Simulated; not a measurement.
# Te on Ta(110), shortbridge start, 2x2 cell: work function, bands and core levels, part 4 of 6

What would XPS and UPS show for Te on Ta(110), shortbridge start, 2x2 cell?

DFT, PBE, plane-wave PAW, default files, scalar-relativistic.

So far, work function, upper face (eV): step 2 (the clean face) 4.79; step 3 (relaxation) 4.66.

### Step 4. Layer-resolved bands, DOS and potential (continued)

This run's widths, added to any smearing of the DOS itself: Gaussian 0.1 eV, Lorentzian 0.2 eV. Intensity against binding energy, zero at the Fermi level; values in % of the maximum within 13 eV:

```tsv
binding energy (eV)	21.2 eV	40.8 eV	250 eV	1486.7 eV	5414.7 eV
-1.0	2.15	2.17	2.30	2.17	2.22
-0.5	4.97	5.04	5.24	5.03	5.14
0.0	43.2	44.2	44.9	43.6	44.6
0.5	84.0	83.9	87.2	85.3	87.2
1.0	94.3	95.0	95.8	94.6	95.1
1.5	86.9	87.3	88.3	86.8	86.7
2.0	47.8	50.0	61.7	48.2	49.2
2.5	47.6	49.0	60.2	48.5	50.1
3.0	52.1	51.6	65.3	54.4	57.3
3.5	37.6	38.5	54.0	40.1	43.8
4.0	26.7	27.7	40.5	29.2	33.1
4.5	11.4	11.9	21.6	13.8	17.3
5.0	4.77	4.98	12.3	6.78	9.72
5.5	2.19	2.30	7.60	3.73	5.96
6.0	1.37	1.45	5.99	2.71	4.66
6.5	0.750	0.797	3.57	1.61	2.86
7.0	0.496	0.530	2.76	1.19	2.20
7.5	0.351	0.368	1.30	0.628	1.02
8.0	0.273	0.284	0.585	0.346	0.439
8.5	0.229	0.239	0.514	0.289	0.358
9.0	0.197	0.210	0.545	0.267	0.338
9.5	0.177	0.196	0.716	0.282	0.379
10.0	0.175	0.215	1.33	0.396	0.589
10.5	0.289	0.476	5.75	1.33	2.21
11.0	1.86	3.85	60.2	13.0	22.3
11.5	-	0.388	4.78	1.10	1.83
12.0	-	0.156	1.17	0.320	0.491
12.5	-	0.111	0.568	0.184	0.264
```

Maxima picked by a test of local sharpness, so broad peaks and shoulders can be missing; peaks within 0.45 eV of a curve's cut are left out. Valence peaks, by row:

```tsv
photon energy (eV)	binding energy (eV)	height (% of the maximum within 13 eV)	main shell	its share (%)
21.2	2.9	53.27	Ta 5d	95.76
21.2	2.15	48.68	Ta 5d	92.71
21.2	1.3	100	Ta 5d	98.94
40.8	11	4.009	Ta 5d	60.2
40.8	2.9	52.69	Ta 5d	96.72
40.8	2.15	51.3	Ta 5d	94.81
40.8	1.3	100	Ta 5d	99.2
250	11	62.89	Te 5s	94.87
250	2.95	65.64	Ta 5d	72.27
250	2.15	65.32	Ta 5d	65.4
250	1.3	100	Ta 5d	92.53
1487	11	13.52	Te 5s	85.82
1487	2.9	55.37	Ta 5d	91.2
1487	2.15	49.16	Ta 5d	88.19
1487	1.3	100	Ta 5d	97.93
5415	11	23.26	Te 5s	90.3
5415	2.95	58.06	Ta 5d	85.24
5415	2.15	50.42	Ta 5d	83.67
5415	1.3	100	Ta 5d	96.57
```

From the Fermi level. Planar mean, electrostatic potential against z:

```tsv
z (Å)	planar mean, electrostatic potential (eV)
0.0	4.75
0.5	4.79
1.0	4.83
1.5	4.84
2.0	4.84
2.5	4.84
3.0	4.84
3.5	4.84
4.0	4.82
4.5	4.77
5.0	4.62
5.5	4.14
6.0	2.63
6.5	-1.83
7.0	-12.1
7.5	-19.5
8.0	-11.6
8.5	-2.21
9.0	-4.34
9.5	-15.3
10.0	-18.3
10.5	-7.86
11.0	-1.36
11.5	-7.58
12.0	-18.1
12.5	-15.5
13.0	-4.69
13.5	-2.90
14.0	-12.6
14.5	-19.4
15.0	-11.2
15.5	-2.02
16.0	0.434
16.5	2.77
17.0	2.16
17.5	2.80
18.0	4.22
18.5	4.56
19.0	4.64
19.5	4.66
20.0	4.66
20.5	4.66
21.0	4.66
21.5	4.66
22.0	4.66
22.5	4.66
23.0	4.67
23.5	4.71
```

Shapes are the site's partial DOS without matrix elements, which overweights lines from ligand s bands. Table of intensity, Ta L-beta5 by emission energy less the core level's binding energy, zero at the Fermi level; read off at these points:

emission energy less the core level's binding energy (eV), intensity, Ta L-beta5 (% of the unpolarised maximum) and a bar:
```
    -12.5        6.3 
    -12.0        6.9 
    -11.5        7.6 
    -11.0        8.4 #
    -10.5        9.3 #
    -10.0       10.4 #
     -9.5       11.7 ##
     -9.0       13.2 ##
     -8.5       15.1 ###
     -8.0       17.4 ####
     -7.5       20.2 ####
     -7.0       23.7 ######
     -6.5       28.1 #######
     -6.0       33.5 #########
     -5.5       40.1 ###########
     -5.0       47.9 #############
     -4.5       56.8 ################
     -4.0       66.3 ###################
     -3.5       75.9 ######################
     -3.0       84.8 #########################
     -2.5       92.3 ############################
     -2.0       97.7 #############################
     -1.5      100.0 ##############################
     -1.0       98.2 #############################
     -0.5       92.2 ############################
      0.0       82.6 ########################
      0.5       71.2 #####################
      1.0       59.7 #################
```

Shapes are the site's partial DOS without matrix elements, which overweights lines from ligand s bands. Emission peaks, by row:

```tsv
line	energy (eV)	height (%)
Ta L-beta5	-1.45	100
```

Recipe: projected DOS times atomic cross section and asymmetry factor (unpolarised light, 54.7° from the beam), occupied states only, Fermi edge at 300 K, a Lorentzian width of 0.2 eV growing by 0 eV per eV of binding energy, and a resolution of 0.1 eV. Each atom is damped by exp[−depth/(λ cos θ)], θ = 0° from the normal, λ from the universal curve. The files freeze Ta 4f, so the spectra stop above those lines. Curves are cut 10 eV under the photon energy, above any shell that the free atom's threshold puts out of reach, or at the lower edge of the window: 11.2 eV at 21.2 eV, 13 eV at 40.8 eV, 13 eV at 250 eV, 13 eV at 1486.7 eV and 13 eV at 5414.7 eV. A star in tables and legends marks shells that hold the states left over by the projection (1.8 % of the filled ones), a stand-in for orbitals that the files don't project on. Matrix elements of the solid and inelastic losses aren't modelled, nor non-dipole terms, which matter above 3 keV.

Share of each shell in the spectrum's area (%), by photon energy:

```tsv
shell	21.2 eV	40.8 eV	250 eV	1486.7 eV	5414.7 eV
Te 5s	0.0	0.3	9.5	2.3	3.9
Te 5p	2.9	2.1	12.9	4.0	4.8
Ta 6s	0.1	0.2	8.3	3.5	8.1
Ta 5d	96.8	97.3	68.9	89.9	82.7
```

Regions along c: top from 13.6 to 20.6 Å, middle from 10.4 to 13.6 Å, bottom from 3.5 to 10.4 Å.

The largest force component on a free atom is 0.051 eV/Å, a little over the usual target of 0.03 eV/Å. At the Fermi level the DOS is 22.21 states/eV a cell, and on the broadened curves Ta 5d holds 83 % of the total there.

### Step 5. With spin–orbit coupling

This step: DFT, PBE, plane-wave PAW, default files, with spin-orbit coupling.

Spin–orbit coupling splits and shifts levels of heavy atoms, so the bands are solved again with spinors.

The input, input.yaml:

```yaml
crystal:
  lattice:
    - [6.62, 0.0, 0.0]
    - [3.31, 4.6810468915, 0.0]
    - [0.0, 0.0, 24.0715703372]
  atoms:
    - { symbol: Te, position: [0.2500194564, -0.0001352662, 0.689508242] }
    - { symbol: Ta, position: [-0.0248517772, 0.0014426157, 0.6015029727] }
    - { symbol: Ta, position: [0.5244278713, -0.0008539026, 0.6014850523] }
    - { symbol: Ta, position: [0.0083540196, 0.4878575956, 0.5998966138] }
    - { symbol: Ta, position: [0.4915695152, 0.5122307947, 0.5998691507] }
    - { symbol: Ta, position: [0.7500306226, 0.5000279872, 0.5058123534] }
    - { symbol: Ta, position: [0.2499312199, 0.5000076759, 0.5054688534] }
    - { symbol: Ta, position: [0.7499185596, 0.0001040307, 0.5035208997] }
    - { symbol: Ta, position: [0.2499324421, 9.09473e-05, 0.5077674262] }
    - { symbol: Ta, position: [0.0, 0.0, 0.408802721] }
    - { symbol: Ta, position: [0.5, 0.0, 0.408802721] }
    - { symbol: Ta, position: [0.0, 0.5, 0.408802721] }
    - { symbol: Ta, position: [0.5, 0.5, 0.408802721] }
    - { symbol: Ta, position: [0.75, 0.5, 0.311570865] }
    - { symbol: Ta, position: [0.25, 0.5, 0.311570865] }
    - { symbol: Ta, position: [0.75, 0.0, 0.311570865] }
    - { symbol: Ta, position: [0.25, 0.0, 0.311570865] }
kpoints:
  mp_grid: { grid: [8, 8, 1] }
  band_path:
    path:
      - [[0.5, 0.0, 0.0], [0.0, 0.0, 0.0], [0.0, 0.5, 0.0]]
      - [[0.5, 0.5, 0.0], [0.0, 0.0, 0.0], [0.5, -0.5, 0.0]]
    npoints: 15
scf:
  occupations: { method: fermi_dirac, width: 0.05 }
  n_extra_bands: 42
hamiltonian:
  xc: pbe
  pseudopotentials: { kind: paw_fr }
output:
  forces: true
  write_potential: true
  volumetric_format: []
  fatbands: true
efield:
  axis: 3
  dipole_correction: true
magnetization:
  noncollinear: true
  spin_orbit: true
```

On the command line:

```console
> dft run input.yaml --threads 8 --pin off --max-ram 20480MiB --backend cpu --events-out ev --progress --plain --runs-dir out
```

Numbers of over 12 decimals in the logs are rounded to 6 here.

What it wrote:

```text
scf.n_extra_bands = 42 over 224 filled bands (N_el = 224.0): the run solves 266 bands
Engine: dft, aarch64-unknown-linux-gnu
Pseudopotentials: kind: paw_fr
Pseudopotential: Te, paw_fr, valence charge 16, recommended cutoff 420 eV (normal), Te.paw#standard-fr
Pseudopotential: Ta, paw_fr, valence charge 13, recommended cutoff 420 eV (normal), Ta.paw#standard-fr
Functional definition: PBE
  parameter kappa = 0.804
  parameter beta = 0.066725
  exchange = pbe_x(kappa = kappa, mu = beta*pi^2/3)
  correlation = pbe_c(beta = beta)
non-collinear run that drives no moment, with spin-orbit: no starting moment large enough to seed its density (crystal.atoms[].spin), no starting occupations that ask for one, no magnetisation constraint and no magnetic field, so the semilocal B_xc is pinned to zero
Crystal: 17 atoms, lattice volume = 745.943 Å³
Basis set: ecut = 420 eV, 14641 PW (Γ), exchange–correlation on 90×80×324 points (8 copies of the dense FFT grid, shifted against one another)
Bands: 266, of which v1, the nominal top of the filled ones, is band 224 counted from 1 (223 counted from 0)
Symmetry: 1 space group operations + 1 with time reversal
Space group: P1 (ITA 1), of the structure as read, at distance tolerance 9.1e-5 Å
k-points: 34 of 64 (time reversal used)
Projection manifold: j_resolved (fully-relativistic pseudo-atomic orbitals)
Non-local potential: Te, projectors of the file, l = 0: 2, l = 1: 4, l = 2: 4, l = 3: 4
Non-local potential: Ta, projectors of the file, l = 0: 3, l = 1: 4, l = 2: 4, l = 3: 2
PAW form: soft (Blöchl's): semilocal exchange-correlation on the pseudo side does not see the compensation charge
PAW one-centre angular grid: Te, 590 points (default); XC on 64 Gauss nodes
PAW one-centre angular grid: Ta, 590 points (default); XC on 64 Gauss nodes
Initial density: superposition of atomic densities (neutral atoms: chi_scale 0, normalization atom)
Initial wavefunctions: pseudopotential atomic-orbital guess
Functional: x = pbe(κ = 0.804, μ = 0.219515), c = pbe(β = 0.066725)
SCF iter   1: F=—  HF=-166264.070426 eV  |F-HF|=—  |Δ(HF+E_count)|=         —  Δρ=4.06e-2  dr2=1.81e2  dr2_m=0.00e0 (ungated)  ethr=3.10e-3  |M|=0.00e0 ∫|m|=0.00e0 μB  |m|>n=0.0e0 m-floor=0.0e0 τ_xc=0.0e0  β_m=1.00  p=-0.000 e·Å  D=-4.02e-7 V/Å  ΔV_dip=0.00 eV  dr2_dipole=4.08e0  V_vac-E_F(+/−)=7.48/7.48 eV  ⟨swp⟩=8.4  Hψ=48818  notcnv=0  defer=291
efield: sawtooth ramp at fractional position 0.9505 (placed from the atoms, in the widest stretch of the axis that holds none; the zero of the levels goes with the place), width 0.1000; the density the first Hamiltonian is built on has a dipole p = -0.000 e·Å; the dipole correction subtracts the counter field D = -4.02e-7 V/Å, which shifts the + side's vacuum level by +0.00 eV against the − side's; the planar-averaged density in the ramp window peaks in size at 1.6e-6 e/Å³
[...]
SCF iter   6: F=—  HF=-166253.300139 eV  |F-HF|=—  |Δ(HF+E_count)|=   6.48e-4  Δρ=2.53e-4  dr2=2.12e-3  dr2_m=0.00e0 (ungated)  ethr=8.02e-6  |M|=0.00e0 ∫|m|=0.00e0 μB  |m|>n=0.0e0 m-floor=0.0e0 τ_xc=0.0e0  β_m=0.72  p=0.039 e·Å  D=9.38e-3 V/Å  ΔV_dip=-0.23 eV  dr2_dipole=2.84e-5  V_vac-E_F(+/−)=4.64/4.87 eV  ⟨swp⟩=2.0  Hψ=14091  notcnv=0  defer=542
SCF iter   7: F=—  HF=-166253.300073 eV  |F-HF|=—  |Δ(HF+E_count)|=   6.60e-5  Δρ=7.57e-5  dr2=1.19e-4  dr2_m=0.00e0 (ungated)  ethr=9.46e-7  |M|=0.00e0 ∫|m|=0.00e0 μB  |m|>n=0.0e0 m-floor=0.0e0 τ_xc=0.0e0  β_m=0.75  p=0.038 e·Å  D=9.13e-3 V/Å  ΔV_dip=-0.22 eV  dr2_dipole=3.30e-6  V_vac-E_F(+/−)=4.64/4.86 eV  ⟨swp⟩=2.0  Hψ=13985  notcnv=0  defer=542
SCF iter   8: F=—  HF=-166253.300085 eV  |F-HF|=—  |Δ(HF+E_count)|=   1.20e-5  Δρ=3.01e-5  dr2=2.08e-5  dr2_m=0.00e0 (ungated)  ethr=5.31e-8  |M|=0.00e0 ∫|m|=0.00e0 μB  |m|>n=0.0e0 m-floor=0.0e0 τ_xc=0.0e0  β_m=0.71  p=0.035 e·Å  D=8.56e-3 V/Å  ΔV_dip=-0.21 eV  dr2_dipole=3.73e-7  V_vac-E_F(+/−)=4.64/4.84 eV  ⟨swp⟩=3.0  Hψ=15907  notcnv=0  defer=542
SCF iter   9: F=—  HF=-166253.300180 eV  |F-HF|=—  |Δ(HF+E_count)|=   9.49e-5  Δρ=1.06e-5  dr2=3.17e-6  dr2_m=0.00e0 (ungated)  ethr=9.27e-9  |M|=0.00e0 ∫|m|=0.00e0 μB  |m|>n=0.0e0 m-floor=0.0e0 τ_xc=0.0e0  β_m=0.72  p=0.035 e·Å  D=8.47e-3 V/Å  ΔV_dip=-0.20 eV  dr2_dipole=3.59e-7  V_vac-E_F(+/−)=4.64/4.84 eV  ⟨swp⟩=2.1  Hψ=14650  notcnv=0  defer=542
SCF iter  10: F=—  HF=-166253.300181 eV  |F-HF|=—  |Δ(HF+E_count)|=   6.59e-7  Δρ=3.45e-6  dr2=1.98e-7  dr2_m=0.00e0 (ungated)  ethr=1.41e-9  |M|=0.00e0 ∫|m|=0.00e0 μB  |m|>n=0.0e0 m-floor=0.0e0 τ_xc=0.0e0  β_m=0.67  p=0.035 e·Å  D=8.43e-3 V/Å  ΔV_dip=-0.20 eV  dr2_dipole=1.47e-8  V_vac-E_F(+/−)=4.64/4.84 eV  ⟨swp⟩=2.0  Hψ=11514  notcnv=0  defer=542
SCF iter  11: F=-166253.300181 eV  HF=-166253.300181 eV  |F-HF|=7.04e-9  |Δ(HF+E_count)|=   7.65e-8  Δρ=1.06e-6  dr2=3.33e-8  dr2_m=0.00e0 (ungated)  ethr=4.46e-11  |M|=0.00e0 ∫|m|=0.00e0 μB  |m|>n=0.0e0 m-floor=0.0e0 τ_xc=0.0e0  p=0.035 e·Å  D=8.41e-3 V/Å  ΔV_dip=-0.20 eV  dr2_dipole=1.09e-9  V_vac-E_F(+/−)=4.64/4.84 eV  ⟨swp⟩=29.3  Hψ=84400  notcnv=0
SCF 1 converged in 11 iterations: F = -166253.300181 eV  dr2 = 3.33e-8
[...]
NSCF: frozen V_eff on 62 k-points
WARN: pass on a band path, mesh or list of k-points: the 62 k-points are solved 16 at a time at the most, because the 17.60 GiB of host memory that the pass is priced against does not hold them all with the solver's workspace as planned. The pass can take longer, above all where fewer k-points are solved at a time than the run has threads. As a rule a larger memory budget leaves room for more at once. The budget is what a run with no `--max-ram-frac` typed is planned for, 0.8 of the host's memory or its container's limit. More memory there lifts it, and so does a share over 0.88 that is typed (of such a share the budget is ten elevenths): [rest of the remark cut]
efield: sawtooth ramp at fractional position 0.9505 (kept from the solve that this one continues, or follows in the run), width 0.1000; the density the first Hamiltonian is built on has a dipole p = 0.035 e·Å; the dipole correction subtracts the counter field D = 8.41e-3 V/Å, which shifts the + side's vacuum level by -0.20 eV against the − side's; the planar-averaged density in the ramp window peaks in size at 6.0e-6 e/Å³
```

It took 39 min on 8 threads of Arm Neoverse V1, shared host; peak memory 16 GiB.

The run was cut off at the time limit after its SCF cycle had converged; no result of it is taken.

[end of part 4 of 6]

[Logs are printed without paths, hosts, clocks, repeated set-up lines and the standing remarks that a program may print on its own settings, such as how far it seeks lower states.]

[Hosts, paths, dates, database ids (printed as entryN), source tags and the programs' standing remarks are cut or masked in the printed files.]

[Maps of the electrostatic potential energy from the program leave out the sawtooth potential of an applied field or a dipole correction, so their vacuum need not be flat; work functions include it.]
